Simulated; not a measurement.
# LiWO2 (built on the sites of a database entry of LiMoO2): phonon inputs changed

Aim: a phonon run on LiWO2 (built on the sites of a database entry of LiMoO2) at the usual settings, then tests of other inputs against it.

Main program and level: unnamed code; DFT PBEsol, scalar-relativistic, plane waves, norm-conserving pseudopotentials.

The structure was built from a prototype and need not be the compound's stable phase.

### Step 1. Set-up

The structure is trigonal, space group R-3m (No. 166). The conventional cell has a = 2.751 Å, b = 2.751 Å, c = 16.260 Å, α = 90.00°, β = 90.00°, γ = 120.00°. Li has 6 O at 2.05 Å nearest. Nearest to W lie 6 O at 2.13 Å. Nearest to O lie 3 Li at 2.05 Å and 3 W at 2.13 Å. Farther neighbours and most contacts between anions are not listed.

Structure file:

```cif
data_structure
_symmetry_space_group_name_H-M 'R-3m:H'
_symmetry_Int_Tables_number 166
_cell_length_a 2.7512
_cell_length_b 2.7512
_cell_length_c 16.2595
_cell_angle_alpha 90.000
_cell_angle_beta 90.000
_cell_angle_gamma 120.000
_cell_volume 106.58
loop_
_atom_site_label
_atom_site_type_symbol
_atom_site_symmetry_multiplicity
_atom_site_Wyckoff_symbol
_atom_site_fract_x
_atom_site_fract_y
_atom_site_fract_z
_atom_site_occupancy
Li1 Li 3 b 0.66667 0.33333 0.83333 1
W1 W 3 a 0.00000 0.00000 0.00000 1
O1 O 6 c 0.33333 0.66667 0.91278 1
```

### Step 2. Linear response at the zone centre

The cell comes from relaxations at this level that are not shown. The zone centre is the only wavevector solved here; it holds the modes that light can see, as far as symmetry allows. No field response is asked, since the mesh shows no gap.

input.yaml

```yaml
crystal:
  lattice:
    - [1.3756006506, 0.7942017577, 5.4198499616]
    - [-1.3756006506, 0.7942017577, 5.4198499616]
    - [0.0, -1.58840846, 5.4198492371]
  atoms:
    - { symbol: Li, position: [0.5, 0.5, 0.5] }
    - { symbol: W, position: [0.0, 0.0, 0.0] }
    - { symbol: O, position: [0.2461160642, 0.2461160642, 0.2461160642] }
    - { symbol: O, position: [0.7538839358, 0.7538839358, 0.7538839358] }
kpoints:
  mp_grid: { grid: [18, 18, 18] }
hamiltonian:
  xc: pbesol
  pseudopotentials: { kind: nc }
scf:
  occupations: { method: methfessel_paxton, width: 0.2 }
output:
  eigenvalues: true
phonons:
  method: dfpt
```

Started as:

```console
$ dft run input.yaml --threads 8 --pin off --max-ram 14336MiB --backend cpu --events-out ev --progress --plain --runs-dir out
```

Numbers of over 12 decimals in the logs are rounded to 6 here.

What it wrote:

```text
Engine: dft, x86_64-unknown-linux-gnu
Pseudopotentials: kind: nc
Pseudopotential: Li, nc, valence charge 3, recommended cutoff 1006.821291 eV (normal), Li.nc.paw (PseudoDojo's, or run here from an input of PseudoDojo's: the run reads no file of this project's for it)
Pseudopotential: W, nc, valence charge 14, recommended cutoff 1006.821291 eV (normal), W.nc.paw (PseudoDojo's, or run here from an input of PseudoDojo's: the run reads no file of this project's for it)
Pseudopotential: O, nc, valence charge 6, recommended cutoff 1142.878222 eV (normal), O.nc.paw (PseudoDojo's, or run here from an input of PseudoDojo's: the run reads no file of this project's for it)
Functional definition: PBEsol
  exchange = pbesol_x
  correlation = pbesol_c
Crystal: 4 atoms, lattice volume = 35.527 Å³
Basis set: ecut = 1142.878222 eV, 3143 PW (Γ), exchange–correlation on 128×128×128 points (8 copies of the dense FFT grid, shifted against one another)
Bands: 19, of which v1, the nominal top of the filled ones, is band 15 counted from 1 (14 counted from 0)
Symmetry: 12 space group operations
k-points: 1550 of 5832 (irreducible under 2 space group operations, time reversal used)
Non-local potential: Li, projectors of the file, l = 0: 2, l = 1: 2
Non-local potential: W, projectors of the file, l = 0: 2, l = 1: 2, l = 2: 2, l = 3: 2
Non-local potential: O, projectors of the file, l = 0: 2, l = 1: 2, l = 2: 1
Initial density: superposition of atomic densities (chi_scale 0.1, normalization cell, long waves kept (reshape's long-wave potential 0.09 eV rms))
Initial wavefunctions: pseudopotential atomic-orbital guess
Functional: x = pbesol(κ = 0.804, μ = 0.123457), c = pbesol(β = 0.046)
SCF iter   1: F=—  HF=-3158.432727 eV  |F-HF|=—  |Δ(HF+E_count)|=         —  Δρ=6.21e-2  dr2=8.24e-1  ethr=3.10e-3  ⟨swp⟩=5.6  Hψ=140181  notcnv=0
preconditioner: auto → none  [metal: Δε(μ)=0.002 eV  Ē_g=12.438 eV  σ=0.200 eV  W_gap=0.01  n_scr=4 (ndim 8)  ℏωp=27.2 eV  f_vac=0.000  D(μ)=0.88/eV (n_scr^D=2)  sad-step TF]
SCF iter   2: F=—  HF=-3158.270594 eV  |F-HF|=—  |Δ(HF+E_count)|=   1.62e-1  S|Δr|=    0.00e0  Δρ=3.30e-2  dr2=1.85e-1  ethr=2.84e-3  ⟨swp⟩=1.1  Hψ=42065  notcnv=0  defer=21
SCF iter   3: F=—  HF=-3158.265752 eV  |F-HF|=—  |Δ(HF+E_count)|=   4.84e-3  S|Δr|=    0.00e0  Δρ=2.12e-2  dr2=1.81e-1  ethr=6.37e-4  ⟨swp⟩=2.0  Hψ=56414  notcnv=0  defer=21
SCF iter   4: F=—  HF=-3158.229727 eV  |F-HF|=—  |Δ(HF+E_count)|=   3.60e-2  S|Δr|=    0.00e0  Δρ=3.50e-3  dr2=3.26e-3  ethr=6.25e-4  ⟨swp⟩=1.4  Hψ=45419  notcnv=0  defer=374
SCF iter   5: F=—  HF=-3158.229562 eV  |F-HF|=—  |Δ(HF+E_count)|=   1.65e-4  S|Δr|=    0.00e0  Δρ=1.24e-3  dr2=3.27e-4  ethr=1.12e-5  ⟨swp⟩=2.0  Hψ=43844  notcnv=0  defer=461
SCF iter   6: F=—  HF=-3158.229599 eV  |F-HF|=—  |Δ(HF+E_count)|=   3.72e-5  S|Δr|=    0.00e0  Δρ=2.98e-4  dr2=9.36e-6  ethr=1.13e-6  ⟨swp⟩=2.3  Hψ=40874  notcnv=0  defer=461
SCF iter   7: F=—  HF=-3158.229611 eV  |F-HF|=—  |Δ(HF+E_count)|=   1.21e-5  S|Δr|=    0.00e0  Δρ=5.07e-5  dr2=2.70e-7  ethr=3.23e-8  ⟨swp⟩=2.1  Hψ=46508  notcnv=0  defer=461
SCF iter   8: F=—  HF=-3158.229711 eV  |F-HF|=—  |Δ(HF+E_count)|=   9.99e-5  S|Δr|=    0.00e0  Δρ=6.68e-6  dr2=4.81e-9  ethr=9.31e-10  ⟨swp⟩=2.1  Hψ=46905  notcnv=0  defer=461
SCF iter   9: F=—  HF=-3158.229711 eV  |F-HF|=—  |Δ(HF+E_count)|=   6.23e-9  S|Δr|=    0.00e0  Δρ=1.06e-6  dr2=9.51e-11  ethr=1.66e-11  ⟨swp⟩=2.1  Hψ=51623  notcnv=0  defer=461
SCF iter  10: F=-3158.229711 eV  HF=-3158.229711 eV  |F-HF|=1.36e-12  |Δ(HF+E_count)|=  1.21e-10  S|Δr|=    0.00e0  Δρ=9.42e-8  dr2=1.01e-12  ethr=1.00e-12  ⟨swp⟩=10.5  Hψ=196333  notcnv=0
SCF 1 converged in 10 iterations: F = -3158.229711 eV  dr2 = 1.01e-12
DFPT response loops at Γ: preconditioner auto → Kerker (q_TF=auto, 2.638 Å⁻¹) (partly filled bands, converged f_vac=0.000); β = 1.00, the filter's whole step (`scf.mixing.beta` (0.50) is not read by the response loops under this deck's `scf.mixing.preconditioner`; to damp them name `kerker` or `kerker_dos`, under which they read `scf.mixing.beta`, and type it under 1.00, their step now; both keys bind the ground state too); Broyden in place of MSR1
the response loops of the zone centre start from zero, take more passes and end by a threshold: the memory limit or budget leaves too little room for the subspace of the ground state's own states beside the solves, or none could be made (phonons.method)
SCF converged after 10 iterations
Stability not checked: this state was not tested for a lower state beside it, because cold or Methfessel-Paxton smearing, or corrected tetrahedra, fill the levels in a way that the test cannot read (fill_not_monotonic; see scf.lower_state_search)
Free energy (F): -3158.229711 eV
Harris-Foulkes:  -3158.229711 eV  (|F-HF|=1.36e-12)
Internal energy: -3158.229148 eV  (E = F + TS)
E sigma→0 (E₀):  -3158.229570 eV
Entropy (-TS):   -0.000563 eV (-0.141 meV/atom)
Fermi energy:    15.259625 eV
Step filling:    the computed levels leave a gap of 0.0002 eV = 0.0 smearing widths at the electron count; against every level under it full and every level over it empty, smearing changes F+E_penalty+E_count by -0.429 meV and its σ→0 estimate by -0.288 meV
--- Per-component energies (eV) ---
  E_band       = -193.402646
  E_kinetic    = 1301.907611
  E_local      = -2162.239465  (includes V_loc(G=0)·N_el)
  E_nonlocal   = 79.856886
  E_hartree    = 606.194107
  E_xc         = -720.331513
  E_vxc        = -625.315888  (∫ρ·V_xc dr)
  E_ewald      = -2263.616774
  E_smearing   = -0.000563  (= −TS)
  E_closure    = 0.000000  (closes the sum)
  Σ components = -3158.229711   (vs F -3158.229711, Δ=0.00e0)
--- Band table (eV; the first three rows and the last of 1550) ---
  k-point 0: bands = [... 11 lower, 11.9004, 11.9004, 12.9136, 14.8693, 14.8693, 18.2428, 18.5124, 18.5124]
  k-point 1: bands = [... 11 lower, 11.6505, 11.8256, 12.9697, 14.7856, 14.9660, 18.3671, 18.4794, 18.5442]
  k-point 2: bands = [... 11 lower, 11.0193, 11.6426, 13.1026, 14.5932, 15.2386, 18.2442, 18.6332, 18.9607]
  k-point 1549: bands = [... 11 lower, 11.8317, 11.8317, 13.7082, 14.9095, 14.9095, 18.4742, 18.4742, 18.6292]
--- Phonons (Γ-DFPT): 6 representative perturbations + reference, on 1550 of 5832 k-points (Σ response iterations 46) ---
  k mesh reduced under 2 symmetry operations, with k and −k counted as one. Each operation leaves every solved perturbation unchanged. A smaller set is not used because it would not reduce the number of displacements times k-points to solve
  ASR residual: 1.371e-4 → 0.000e0 eV/Å²; symmetrization residual: 3.478e-4 eV/Å²
  ASR residual per site (eV/Å²): 4.04e-6 1.37e-4 3.92e-5 3.92e-5
  Γ frequencies (cm⁻¹): 0.00 0.00 0.00 251.42 251.42 387.80 387.80 411.54 411.54 418.89 584.48 655.97
  non-analytic LO–TO correction: not included (Born effective charges unavailable; polar crystals: no LO–TO splitting at Γ)
```

Elapsed: 16 min, on 8 threads of Intel Xeon Platinum 8375C at 2.90GHz (Ice Lake), shared host; peak memory 11 GiB.

The column dr2 measures how far the density is from self-consistency, as an energy; F and HF (Harris–Foulkes) agree once it is small.

Numbers from this step:

```yaml
volume_per_atom: 8.882 Å³
gap_on_the_k_mesh: 0 eV
sum_rule_residual_before_enforcement: 1.37e-4 eV/Å²
point_group: -3m
highest_optical_mode_at_the_zone_centre_no_lo_to_term: 656.0 cm⁻¹
lowest_optical_zone_centre_mode: 251.4 cm⁻¹
```

Patterns of degenerate modes are one choice out of their space. Modes at Γ, with each element's share of the kinetic energy:

```
mode  frequency (cm⁻¹)  symmetry  Li %  W %  O %
   1               0.0  acoustic     3   83   14
   2               0.0  acoustic     3   83   14
   3               0.0  acoustic     3   83   14
   4             251.4        Eu    89    7    4
   5             251.4        Eu    89    7    4
   6             387.8        Eu     8   10   81
   7             387.8        Eu     8   10   81
   8             411.5        Eg     0    0  100
   9             411.5        Eg     0    0  100
  10             418.9       A2u    90    0    9
  11             584.5       A2u     7   17   76
  12             656.0       A1g     0    0  100
```

Displacements in mode 5 (251.4 cm⁻¹), the largest set to 1:
```
Li1  1.00  0.00  0.00
W2  -0.06  0.00  0.00
O3   0.10  0.00  0.00
O4   0.10  0.00  0.00
```

Displacements in mode 7 (387.8 cm⁻¹), the largest set to 1:
```
Li1 -0.69  0.00  0.00
W2  -0.15  0.00  0.00
O3   1.00  0.00  0.00
O4   1.00  0.00  0.00
```

Before it was imposed, the acoustic sum rule was missed by 1.4e-4 eV/Å². Small misses are needed for a sound result but don't prove that mesh and cutoff are converged. The lowest optical mode is real, 251 cm⁻¹.

### Step 3. Test: a supercell key

The change under test: a supercell key. Against the base run the input also has a cap on SCF iterations.

Changes to input.yaml since step 2:

```diff
@@ -17,2 +17,3 @@
   occupations: { method: methfessel_paxton, width: 0.2 }
+  max_iter: 70
 output:
@@ -21 +22,2 @@
   method: dfpt
+  supercell: [2, 2, 2]
```

What it wrote:

```text
Error: invalid value for `phonons.supercell`: set with method: dfpt — a finite-displacement knob: the key is read under method: fd alone, which displaces atoms in that supercell; dfpt displaces nothing. How far the force constants reach is set under fd by supercell's repeats or qmesh's divisions, and under dfpt by the divisions of qmesh, the mesh of wave vectors that it solves, the costly one; without qmesh dfpt forms no density of states and no thermodynamic sums. Remove supercell
```

The job ended after 0.03 s (8 threads; peak memory 0.042 GiB).

The program refused the input before any cycle.

The program's message: “Error: invalid value for `phonons.supercell`: set with method: dfpt — a finite-displacement knob: the key is read under method: fd alone, which displaces atoms in that supercell; dfpt displaces nothin …”

The fault put into the input: a supercell asked of linear response.

### Step 4. Test: a typed displacement of 0.0005 Å

The change under test: a typed displacement of 0.0005 Å. A short step drowns in force noise and a long one picks up anharmonic terms. Against the base run the input also has finite displacements, to which this key belongs, in place of linear response, in the unit cell.

Changes to input.yaml since step 3:

```diff
@@ -17,3 +17,2 @@
   occupations: { method: methfessel_paxton, width: 0.2 }
-  max_iter: 70
 output:
@@ -21,3 +20,4 @@
 phonons:
-  method: dfpt
-  supercell: [2, 2, 2]
+  method: fd
+  supercell: [1, 1, 1]
+  amplitude: 0.0005
```

What it wrote:

```text
[...]
Crystal: 4 atoms, lattice volume = 35.527 Å³
Basis set: ecut = 1142.878222 eV, 3143 PW (Γ), exchange–correlation on 128×128×128 points (8 copies of the dense FFT grid, shifted against one another)
Bands: 19, of which v1, the nominal top of the filled ones, is band 15 counted from 1 (14 counted from 0)
[... 1 set-up line as in the run before ...]
k-points: 580 of 5832
[...]
SCF iter   1: F=—  HF=-3158.432719 eV  |F-HF|=—  |Δ(HF+E_count)|=         —  Δρ=6.21e-2  dr2=8.24e-1  ethr=3.10e-3  ⟨swp⟩=5.6  Hψ=52667  notcnv=0
[...]
SCF iter  10: F=-3158.229711 eV  HF=-3158.229711 eV  |F-HF|=9.09e-13  |Δ(HF+E_count)|=  1.20e-10  S|Δr|=    0.00e0  Δρ=9.40e-8  dr2=9.88e-13  ethr=1.00e-12  ⟨swp⟩=8.8  Hψ=75854  notcnv=0
SCF 1 converged in 10 iterations: F = -3158.229711 eV  dr2 = 9.88e-13
Symmetry: 2 space group operations
k-points: 1550 of 5832 (time reversal used)
[...]
iter 1 solved again at ethr=2.80e-9 eV; its pass at ethr=3.10e-3 eV (dr2=8.11e-7 eV) is discarded
[...]
SCF iter   9: F=-3158.229708 eV  HF=-3158.229708 eV  |F-HF|=0.00e0  |Δ(HF+E_count)|=    0.00e0  S|Δr|=    0.00e0  Δρ=1.82e-8  dr2=1.23e-13  ethr=1.00e-12  ⟨swp⟩=4.7  Hψ=140030  notcnv=0
SCF 2 converged in 9 iterations: F = -3158.229708 eV  dr2 = 1.23e-13
[...]
SCF iter   8: F=-3158.229711 eV  HF=-3158.229711 eV  |F-HF|=9.09e-13  |Δ(HF+E_count)|=  1.36e-12  S|Δr|=    0.00e0  Δρ=1.29e-8  dr2=1.04e-14  ethr=1.00e-12  ⟨swp⟩=4.7  Hψ=134471  notcnv=0
SCF 3 converged in 8 iterations: F = -3158.229711 eV  dr2 = 1.04e-14
[...]
SCF iter   8: F=-3158.229710 eV  HF=-3158.229710 eV  |F-HF|=9.09e-13  |Δ(HF+E_count)|=  4.55e-13  S|Δr|=    0.00e0  Δρ=4.38e-8  dr2=1.24e-13  ethr=1.00e-12  ⟨swp⟩=4.2  Hψ=155051  notcnv=0
SCF 4 converged in 8 iterations: F = -3158.229710 eV  dr2 = 1.24e-13
[...]
SCF iter   5: F=-3158.229709 eV  HF=-3158.229709 eV  |F-HF|=9.09e-13  |Δ(HF+E_count)|=  1.36e-12  S|Δr|=    0.00e0  Δρ=4.71e-8  dr2=2.07e-13  ethr=1.00e-12  ⟨swp⟩=4.0  Hψ=135014  notcnv=0
SCF 5 converged in 5 iterations: F = -3158.229709 eV  dr2 = 2.07e-13
SCF converged after 10 iterations
[...]
Free energy (F): -3158.229711 eV
[...]
Internal energy: -3158.229148 eV  (E = F + TS)
E sigma→0 (E₀):  -3158.229570 eV
Entropy (-TS):   -0.000563 eV (-0.141 meV/atom)
Fermi energy:    15.259625 eV
[...]
--- Forces (eV/Å), atoms counted from 1 ---
  atom   1  Li     0.00000000    -0.00000000     0.00000000
  atom   2  W     -0.00000000    -0.00000000     0.00000000
  atom   3  O     -0.00000000     0.00000000    -0.00027331
  atom   4  O     -0.00000000    -0.00000000     0.00027331
  max |Σ_I F_I| component: 1.85e-17 eV/Å
--- Band table (eV; the first three rows and the last of 580) ---
  k-point 0: bands = [... 11 lower, 11.9004, 11.9004, 12.9136, 14.8693, 14.8693, 18.2428, 18.5124, 18.5124]
  k-point 1: bands = [... 11 lower, 11.6505, 11.8256, 12.9697, 14.7856, 14.9660, 18.3671, 18.4794, 18.5442]
  k-point 2: bands = [... 11 lower, 11.0193, 11.6426, 13.1026, 14.5932, 15.2386, 18.2442, 18.6332, 18.9607]
  k-point 579: bands = [... 11 lower, 11.8317, 11.8317, 13.7082, 14.9095, 14.9095, 18.4742, 18.4742, 18.6292]
--- Phonons: 4 displaced members + reference (amplitude 0.0005 Å, Σ member SCF iterations 30) ---
  symmetry images taken by strict's conditions (phonons.symmetry_images: auto; settled by no image being taken that strict refuses)
  ASR residual: 3.484e-4 → 0.000e0 eV/Å²; symmetrization residual: 1.008e-4 eV/Å²
  largest component of a force at the reference: 2.7e-4 eV/Å
  ASR residual per site (eV/Å²): 6.36e-5 1.05e-4 3.48e-4 3.48e-4
[...]
density of states and harmonic sums: on the 26×26×26 q-mesh, interpolated from the force constants of a 1×1×1 supercell (no non-analytic term)
  largest difference from the sums on the solved wave vectors: F 4.31e-1 eV, S 6.89e-4 and C_V 2.58e-4 eV/K
  zero-point energy: 0.256073 eV/cell   skipped modes (ω ≤ 0): 3   left out of the sums: 1.42e-5 of the cell's modes: C_V's classical limit lies that fraction below 3 k_B per atom; for a crystal, a wire or a layer, F and S can be off by more, and a phonons.interpolated_qmesh denser along its periods is the remedy for the sampling
```

Run time: 3 min. Hardware: 8 threads; peak memory 3.6 GiB.

Numbers from this step:

* sum-rule residual before enforcement: 3.48e-4 eV/Å²

Patterns of degenerate modes are one choice out of their space. The modes at Γ (shares of kinetic energy by element, %):

(Unchanged from step 2.)

With finite displacements and a typed displacement of 0.0005 Å in place of linear response, the modes at Γ move by less than 0.1 cm⁻¹.

### Step 5. What came out

```json
{
 "highest optical mode at the zone centre (no LO-TO term), base": "656 cm⁻¹",
 "lowest optical zone-centre mode, base": "251 cm⁻¹",
 "highest optical mode at the zone centre (no LO-TO term), a typed displacement of 0.0005 Å": "656 cm⁻¹",
 "lowest optical zone-centre mode, a typed displacement of 0.0005 Å": "251 cm⁻¹"
}
```

What this shows: With a supercell key the run was refused at the start: a supercell asked of linear response. With finite displacements and a typed displacement of 0.0005 Å in place of linear response, the modes at Γ move by less than 0.1 cm⁻¹. With no gap, or one that is small against the smearing, the frequencies hang on the k mesh and the smearing, most of all near Kohn anomalies. The phonon runs are without spin polarisation, although the cell has an odd electron count. Spin-orbit coupling is left out, which can matter for the heavy elements here. The starting cell was built on a prototype and not taken from a measurement, so the phase need not exist. These are harmonic frequencies at zero temperature: anharmonic shifts, linewidths and thermal expansion are left out.

[Logs are printed without paths, hosts, clocks, repeated set-up lines and the standing remarks that a program may print on its own settings, such as how far it seeks lower states.]

[Hosts, paths, dates, database ids (printed as entryN), source tags and the programs' standing remarks are cut or masked in the printed files.]
